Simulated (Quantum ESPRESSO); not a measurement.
# Pb (Fm-3m): coupling and resistivity with EPW, part 2 of 5

Aim: the electron–phonon coupling and the phonon-limited resistivity of Pb (Fm-3m), by Wannier interpolation to fine meshes.

Quantum ESPRESSO 7.5; DFT LDA, scalar-relativistic, plane waves, PseudoDojo 0.4.1 norm-conserving pseudopotentials.

So far. Step 2 (Relaxation): The volume ends at 29.06 Å³ an atom, -4.2 % from the start. Step 3 (Ground state): The Fermi level lies at 11.77 eV and the pressure is 0.004 GPa.

## (4) Phonons on the coarse mesh

ph.x gives the dynamical matrices and the changes of the potential on a coarse q mesh, which EPW interpolates.

The input, ph.in:

```
phonons
 &inputph
    prefix='x',
    outdir='./tmp',
    tr2_ph=1.0d-14,
    fildyn='x.dyn',
    fildvscf='dvscf',
    ldisp=.true.,
    nq1=6,
    nq2=6,
    nq3=6,
    alpha_mix(1)=0.5,
    amass(1)=207.2,
 /
```

Started as:

```
$ OMP_NUM_THREADS=1 mpirun -n 16 ph.x -nk 16 -in ph.in > ph.out
```

The program printed:

```text
[banner, memory and clock lines left out]
Program PHONON v.7.5

     ./tmp/x.save/

     IMPORTANT: XC functional enforced from input :
     Exchange-correlation= PW
                           (   1   4   0   0   0   0   0)
     Any further DFT definition will be discarded
     Please, verify this is what you really want

     G-vector sticks info

     Reading collected, re-writing distributed wavefunctions in ./tmp/

     Dynamical matrices for ( 6, 6, 6)  uniform grid of q-points
     (  16 q-points):
       N         xq(1)         xq(2)         xq(3)
       1   0.000000000   0.000000000   0.000000000
       2   0.117851130   0.117851130  -0.117851130
       3   0.235702260   0.235702260  -0.235702260
       4  -0.353553391  -0.353553391   0.353553391
       5   0.235702260   0.000000000  -0.000000000
       6   0.353553391   0.117851130  -0.117851130
       7  -0.235702260  -0.471404521   0.471404521
       8  -0.117851130  -0.353553391   0.353553391
       9   0.000000000  -0.235702260   0.235702260
      10   0.471404521   0.000000000  -0.000000000
      11  -0.117851130  -0.589255651   0.589255651
      12  -0.000000000  -0.471404521   0.471404521
      13  -0.707106781   0.000000000   0.000000000
      14  -0.235702260  -0.471404521   0.707106781
      15  -0.117851130  -0.353553391   0.589255651
      16  -0.707106781   0.235702260   0.000000000

     Number and degeneracy of irreps per q-point
       N         xq(1)         xq(2)         xq(3)   N irreps
       1   0.000000000   0.000000000   0.000000000       1
        3
       2   0.117851130   0.117851130  -0.117851130       2
        1   2
       3   0.235702260   0.235702260  -0.235702260       2
        1   2
       4  -0.353553391  -0.353553391   0.353553391       2
        1   2
       5   0.235702260   0.000000000  -0.000000000       2
        1   2
       6   0.353553391   0.117851130  -0.117851130       3
     No degeneracy
       7  -0.235702260  -0.471404521   0.471404521       3
     No degeneracy
       8  -0.117851130  -0.353553391   0.353553391       3
     No degeneracy
       9   0.000000000  -0.235702260   0.235702260       3
     No degeneracy
      10   0.471404521   0.000000000  -0.000000000       2
        1   2
      11  -0.117851130  -0.589255651   0.589255651       3
     No degeneracy
      12  -0.000000000  -0.471404521   0.471404521       3
     No degeneracy
      13  -0.707106781   0.000000000   0.000000000       2
        1   2
      14  -0.235702260  -0.471404521   0.707106781       3
     No degeneracy
      15  -0.117851130  -0.353553391   0.589255651       3
     No degeneracy
      16  -0.707106781   0.235702260   0.000000000       3
     No degeneracy

     Saving dvscf to file. Distribute only q points, not irreducible representations.

     Calculation of q =    0.0000000   0.0000000   0.0000000

     phonons

     bravais-lattice index     =            0
     lattice parameter (alat)  =       6.5211  a.u.
     unit-cell volume          =     196.0847 (a.u.)^3
     number of atoms/cell      =            1
     number of atomic types    =            1
     kinetic-energy cut-off    =      56.0000  Ry
     charge density cut-off    =     224.0000  Ry
     convergence threshold     =      1.0E-14
     beta                      =       0.5000
     number of iterations used =            4
     Exchange-correlation= PW
                           (   1   4   0   0   0   0   0)

     celldm(1)=    6.52108  celldm(2)=    0.00000  celldm(3)=    0.00000
     celldm(4)=    0.00000  celldm(5)=    0.00000  celldm(6)=    0.00000

     crystal axes: (cart. coord. in units of alat)
               a(1) = (  0.0000  0.7071  0.7071 )
               a(2) = (  0.7071  0.0000  0.7071 )
               a(3) = (  0.7071  0.7071  0.0000 )

     reciprocal axes: (cart. coord. in units 2 pi/alat)
               b(1) = ( -0.7071  0.7071  0.7071 )
               b(2) = (  0.7071 -0.7071  0.7071 )
               b(3) = (  0.7071  0.7071 -0.7071 )

     Atoms inside the unit cell:

     Cartesian axes

     site n.  atom      mass           positions (alat units)
        1  Pb    207.2000   tau(    1) = (    0.00000    0.00000    0.00000  )

     Computing dynamical matrix for
                    q = (   0.0000000   0.0000000   0.0000000 )

     49 Sym.Ops. (with q -> -q+G )

     G cutoff =  241.2834  (  11017 G-vectors)     FFT grid: ( 32, 32, 32)

     number of k points=   195  Marzari-Vanderbilt smearing, width (Ry)=  0.0200

     PseudoPot. # 1 for Pb read from file:
     ./pseudo/Pb.upf
     Pseudo is Norm-conserving + core correction, Zval = 14.0
     Using radial grid of 1638 points,  6 beta functions with:
                l(1) =   0
                l(2) =   0
                l(3) =   1
                l(4) =   1
                l(5) =   2
                l(6) =   2

     Mode symmetry, O_h (m-3m)  point group:

     Atomic displacements:
     There are    1 irreducible representations

     Representation     1      3 modes -  To be done

     Alpha used in Ewald sum =   2.2000

     Representation #   1 modes #   1   2   3

     Self-consistent Calculation

     Pert. #  1: Fermi energy shift (Ry) =    -4.3082E-27     9.0905E-37
     Pert. #  2: Fermi energy shift (Ry) =    -7.5394E-27    -6.8962E-37
     Pert. #  3: Fermi energy shift (Ry) =    -7.5394E-27     2.0062E-36

      thresh= 1.000E-02 alpha_mix =  0.500 |ddv_scf|^2 =  4.896E-06

     Pert. #  1: Fermi energy shift (Ry) =     1.8849E-26     9.2080E-38
     Pert. #  2: Fermi energy shift (Ry) =     3.2312E-27     2.7428E-38
     Pert. #  3: Fermi energy shift (Ry) =    -5.3853E-28     2.3510E-38

      thresh= 2.213E-04 alpha_mix =  0.500 |ddv_scf|^2 =  8.758E-08

     Pert. #  1: Fermi energy shift (Ry) =     2.3089E-26     7.3468E-39
     Pert. #  2: Fermi energy shift (Ry) =    -7.0110E-26     6.8571E-39
     Pert. #  3: Fermi energy shift (Ry) =    -8.0678E-26     4.8979E-39

      thresh= 2.959E-05 alpha_mix =  0.500 |ddv_scf|^2 =  4.227E-09

     Pert. #  1: Fermi energy shift (Ry) =     2.5849E-26     2.8775E-39
     Pert. #  2: Fermi energy shift (Ry) =     1.8310E-26     8.5713E-40
     Pert. #  3: Fermi energy shift (Ry) =    -5.9238E-27     7.3468E-40

      thresh= 6.501E-06 alpha_mix =  0.500 |ddv_scf|^2 =  1.494E-11

     Pert. #  1: Fermi energy shift (Ry) =    -1.2386E-26    -3.0612E-41
     Pert. #  2: Fermi energy shift (Ry) =    -1.0771E-26    -1.5306E-41
     Pert. #  3: Fermi energy shift (Ry) =     4.4429E-27    -3.0612E-41

      thresh= 3.865E-07 alpha_mix =  0.500 |ddv_scf|^2 =  5.418E-13

     Pert. #  1: Fermi energy shift (Ry) =    -1.8175E-26    -5.5006E-42
[...]
Convergence has been achieved

     Representation #   3 mode #   3

     Self-consistent Calculation

[...]
End of self-consistent calculation

     Convergence has been achieved

     Number of q in the star =   24
     List of q in the star:
[...]
Diagonalizing the dynamical matrix

     q = (   -0.117851130  -0.353553391   0.589255651 )

 **************************************************************************
     freq (    1) =       1.327124 [THz] =      44.268091 [cm-1]
     freq (    2) =       1.865263 [THz] =      62.218467 [cm-1]
     freq (    3) =       2.103214 [THz] =      70.155680 [cm-1]
 **************************************************************************

     Mode symmetry, C_2  (2)    point group:

     freq (   1-   1) =         44.3  [cm-1]   --> B
     freq (   2-   2) =         62.2  [cm-1]   --> A
     freq (   3-   3) =         70.2  [cm-1]   --> B

     Calculation of q =   -0.7071068   0.2357023   0.0000000

     G-vector sticks info

     Title:
     phonons

     bravais-lattice index     =            0
     lattice parameter (alat)  =       6.5211  a.u.
     unit-cell volume          =     196.0847 (a.u.)^3
     number of atoms/cell      =            1
     number of atomic types    =            1
     number of electrons       =        14.00
     number of Kohn-Sham states=           11
     kinetic-energy cutoff     =      56.0000  Ry
     charge density cutoff     =     224.0000  Ry
     Exchange-correlation= PW
                           (   1   4   0   0   0   0   0)

     celldm(1)=   6.521081  celldm(2)=   0.000000  celldm(3)=   0.000000
     celldm(4)=   0.000000  celldm(5)=   0.000000  celldm(6)=   0.000000

     crystal axes: (cart. coord. in units of alat)
               a(1) = (   0.000000   0.707107   0.707107 )
               a(2) = (   0.707107   0.000000   0.707107 )
               a(3) = (   0.707107   0.707107   0.000000 )

     reciprocal axes: (cart. coord. in units 2 pi/alat)
               b(1) = ( -0.707107  0.707107  0.707107 )
               b(2) = (  0.707107 -0.707107  0.707107 )
               b(3) = (  0.707107  0.707107 -0.707107 )

     PseudoPot. # 1 for Pb read from file:
     ./pseudo/Pb.upf
     Pseudo is Norm-conserving + core correction, Zval = 14.0
     Using radial grid of 1638 points,  6 beta functions with:
                l(1) =   0
                l(2) =   0
                l(3) =   1
                l(4) =   1
                l(5) =   2
                l(6) =   2

     atomic species   valence    mass     pseudopotential
     Pb               14.00   207.20000     Pb( 1.00)

     48 Sym. Ops., with inversion, found

   Cartesian axes

     site n.     atom                  positions (alat units)
         1        Pb     tau(   1) = (   0.0000000   0.0000000   0.0000000  )

     number of k points=  3258  Marzari-Vanderbilt smearing, width (Ry)=  0.0200

     Number of k-points >= 100: set verbosity='high' to print them.

     Dense  grid:    11017 G-vectors     FFT dimensions: (  32,  32,  32)

     The potential is recalculated from file :
     ./tmp/_ph0/x.q_16/x.save/charge-density

     Starting wfcs are    9 atomic +    2 random wfcs

     Band Structure Calculation
     Davidson diagonalization with overlap

     ethr =  7.14E-11,  avg # of iterations = 14.6

     End of band structure calculation

     Number of k-points >= 100: set verbosity='high' to print the bands.

     the Fermi energy is    11.7658 ev

     Writing config to output data dir ./tmp/_ph0/x.q_16/x.save/ :
     XML data file

     phonons

     bravais-lattice index     =            0
     lattice parameter (alat)  =       6.5211  a.u.
     unit-cell volume          =     196.0847 (a.u.)^3
     number of atoms/cell      =            1
     number of atomic types    =            1
     kinetic-energy cut-off    =      56.0000  Ry
     charge density cut-off    =     224.0000  Ry
     convergence threshold     =      1.0E-14
     beta                      =       0.5000
     number of iterations used =            4
     Exchange-correlation= PW
                           (   1   4   0   0   0   0   0)

     celldm(1)=    6.52108  celldm(2)=    0.00000  celldm(3)=    0.00000
     celldm(4)=    0.00000  celldm(5)=    0.00000  celldm(6)=    0.00000

     crystal axes: (cart. coord. in units of alat)
               a(1) = (  0.0000  0.7071  0.7071 )
               a(2) = (  0.7071  0.0000  0.7071 )
               a(3) = (  0.7071  0.7071  0.0000 )

     reciprocal axes: (cart. coord. in units 2 pi/alat)
               b(1) = ( -0.7071  0.7071  0.7071 )
               b(2) = (  0.7071 -0.7071  0.7071 )
               b(3) = (  0.7071  0.7071 -0.7071 )

     Atoms inside the unit cell:

     Cartesian axes

     site n.  atom      mass           positions (alat units)
        1  Pb    207.2000   tau(    1) = (    0.00000    0.00000    0.00000  )

     Computing dynamical matrix for
                    q = (  -0.7071068   0.2357023   0.0000000 )

      4 Sym.Ops. (no q -> -q+G )

     G cutoff =  241.2834  (  11017 G-vectors)     FFT grid: ( 32, 32, 32)

     number of k points=  3258  Marzari-Vanderbilt smearing, width (Ry)=  0.0200

     PseudoPot. # 1 for Pb read from file:
     ./pseudo/Pb.upf
     Pseudo is Norm-conserving + core correction, Zval = 14.0
     Using radial grid of 1638 points,  6 beta functions with:
                l(1) =   0
                l(2) =   0
                l(3) =   1
                l(4) =   1
                l(5) =   2
                l(6) =   2

     Mode symmetry, C_2v (mm2)  point group:

     Atomic displacements:
     There are    3 irreducible representations

     Representation     1      1 modes -  To be done

     Representation     2      1 modes -  To be done

     Representation     3      1 modes -  To be done

     Alpha used in Ewald sum =   2.2000

     Representation #   1 mode #   1

     Self-consistent Calculation

[...]
End of self-consistent calculation

     Convergence has been achieved

     Representation #   2 mode #   2

     Self-consistent Calculation

[...]
End of self-consistent calculation

     Convergence has been achieved

     Representation #   3 mode #   3

     Self-consistent Calculation

      thresh= 1.000E-02 alpha_mix =  0.500 |ddv_scf|^2 =  1.580E-04

      thresh= 1.257E-03 alpha_mix =  0.500 |ddv_scf|^2 =  1.800E-05

      thresh= 4.243E-04 alpha_mix =  0.500 |ddv_scf|^2 =  4.348E-08

      thresh= 2.085E-05 alpha_mix =  0.500 |ddv_scf|^2 =  7.466E-10

      thresh= 2.732E-06 alpha_mix =  0.500 |ddv_scf|^2 =  5.631E-11

      thresh= 7.504E-07 alpha_mix =  0.500 |ddv_scf|^2 =  6.509E-13

      thresh= 8.068E-08 alpha_mix =  0.500 |ddv_scf|^2 =  2.694E-14

      thresh= 1.641E-08 alpha_mix =  0.500 |ddv_scf|^2 =  6.552E-16

     End of self-consistent calculation

     Convergence has been achieved

     Number of q in the star =   12
     List of q in the star:
[...]
5  -0.000000000  -0.235702260  -0.707106781
          6   0.235702260  -0.000000000  -0.707106781
          7  -0.235702260   0.000000000   0.707106781
          8   0.000000000  -0.707106781  -0.235702260
          9   0.000000000  -0.707106781   0.235702260
         10   0.235702260   0.707106781  -0.000000000
         11  -0.235702260   0.707106781   0.000000000
         12   0.000000000   0.235702260   0.707106781

     Diagonalizing the dynamical matrix

     q = (   -0.707106781   0.235702260   0.000000000 )

 **************************************************************************
     freq (    1) =       1.336004 [THz] =      44.564308 [cm-1]
     freq (    2) =       1.561457 [THz] =      52.084611 [cm-1]
     freq (    3) =       2.184026 [THz] =      72.851267 [cm-1]
 **************************************************************************

     Mode symmetry, C_2v (mm2)  point group:

     freq (   1-   1) =         44.6  [cm-1]   --> B_2  D_4  S_4
     freq (   2-   2) =         52.1  [cm-1]   --> A_1  D_1  S_1
     freq (   3-   3) =         72.9  [cm-1]   --> B_1  D_3  S_3
```

Elapsed: 33 min, on 16 MPI ranks of Arm Neoverse V2, shared host.

Numbers from this step:

```
lowest frequency off the zone centre                                            : 17.31 cm⁻¹
largest magnitude of the acoustic modes at the zone centre, before the sum rule : 2.729 cm⁻¹
```

Frequencies at the irreducible wavevectors:

```
    q1      q2       q3  star  mode 1 (cm⁻¹)  mode 2 (cm⁻¹)  mode 3 (cm⁻¹)
     0       0        0     1            2.7            2.7            2.7
     0       0   0.1667     8           17.3           17.3           46.3
     0       0   0.3333     8             29             29           67.9
     0       0     -0.5     4           34.8           34.8           79.7
     0  0.1667   0.1667     6           27.2           27.2           47.3
     0  0.1667   0.3333    24           32.7           37.3             64
     0  0.1667     -0.5    24           35.9           46.4           74.2
     0  0.1667  -0.3333    24           35.9           46.1           72.7
     0  0.1667  -0.1667    12           24.2           38.9           57.5
     0  0.3333   0.3333     6             41             41           76.2
     0  0.3333     -0.5    24           42.7           48.9           73.5
     0  0.3333  -0.3333    12           46.6           68.2           69.3
     0    -0.5     -0.5     3           38.6           38.6           69.7
0.1667  0.3333     -0.5    24           40.3           51.1           70.3
0.1667  0.3333  -0.3333    24           44.3           62.2           70.2
0.1667    -0.5  -0.3333    12           44.6           52.1           72.9
```

The lowest mode off the zone centre lies at 17.3 cm⁻¹ and the highest of all solved modes at 79.7 cm⁻¹, so the solved wavevectors are stable. The acoustic modes at the centre lie within 2.7 cm⁻¹ of zero before the sum rule is imposed.

## (5) Bands for the check

Bands on a path serve later as the test of the Wannier interpolation; inside the frozen window, points that lie on the coarse mesh match by construction, and those between them test it.

The input, bands.in:

```
 &control
    calculation='bands',
    prefix='x',
    outdir='./tmp',
    pseudo_dir='./pseudo',
    verbosity='high',
 /
 &system
    ibrav=0,
    nat=1,
    ntyp=1,
    ecutwfc=56.0,
    occupations='smearing',
    smearing='mv',
    degauss=0.02,
    nbnd=21,
 /
 &electrons
    conv_thr=1.0d-10,
 /
ATOMIC_SPECIES
 Pb    207.2000  Pb.upf
CELL_PARAMETERS angstrom
     0.000000000    2.440089300    2.440089300
     2.440089300    0.000000000    2.440089300
     2.440089300    2.440089300    0.000000000
ATOMIC_POSITIONS crystal
 Pb     0.000000000   0.000000000   0.000000000
K_POINTS crystal
36
 0.37500000 0.37500000 0.75000000 0.02777778
 0.34375000 0.34375000 0.68750000 0.02777778
 0.31250000 0.31250000 0.62500000 0.02777778
 0.28125000 0.28125000 0.56250000 0.02777778
[the list of k-points goes on]
```

Started as:

```
$ OMP_NUM_THREADS=1 mpirun -n 16 pw.x -nk 16 -in bands.in > bands.out
```

The program printed:

```text
[banner, memory and clock lines left out]
[...]
number of Kohn-Sham states=           21
     number of k points=    36  Marzari-Vanderbilt smearing, width (Ry)=  0.0200
```

Wall time 1.5 s (16 MPI ranks).

## (6) States on the coarse mesh

Wannier functions need the states on a full uniform k mesh, and the couplings need it to be a multiple of the q mesh.

The input, nscf.in:

```
 &control
    calculation='nscf',
    prefix='x',
    outdir='./tmp',
    pseudo_dir='./pseudo',
    verbosity='high',
 /
 &system
    ibrav=0,
    nat=1,
    ntyp=1,
    ecutwfc=56.0,
    occupations='smearing',
    smearing='mv',
    degauss=0.02,
    nbnd=21,
 /
 &electrons
    conv_thr=1.0d-11,
 /
ATOMIC_SPECIES
 Pb    207.2000  Pb.upf
CELL_PARAMETERS angstrom
     0.000000000    2.440089300    2.440089300
     2.440089300    0.000000000    2.440089300
     2.440089300    2.440089300    0.000000000
ATOMIC_POSITIONS crystal
 Pb     0.000000000   0.000000000   0.000000000
K_POINTS crystal
1728
 0.00000000 0.00000000 0.00000000 0.00057870
 0.00000000 0.00000000 0.08333333 0.00057870
 0.00000000 0.00000000 0.16666667 0.00057870
 0.00000000 0.00000000 0.25000000 0.00057870
[the list of k-points goes on]
```

Started as:

```
$ OMP_NUM_THREADS=1 mpirun -n 16 pw.x -nk 16 -in nscf.in > nscf.out
```

The program printed:

```text
[banner, memory and clock lines left out]
[...]
number of Kohn-Sham states=           21
     the Fermi energy is    11.7687 ev
```

The job ended after 30 s (16 MPI ranks).

[end of part 2 of 5]

[The logs of pw.x and epw.x are selected lines.]

[Logs are printed without paths, hosts, clocks, repeated set-up lines and the standing remarks that a program may print on its own settings, such as how far it seeks lower states.]

[Hosts, paths, dates, database ids (printed as entryN), source tags and the programs' standing remarks are cut or masked in the printed files.]
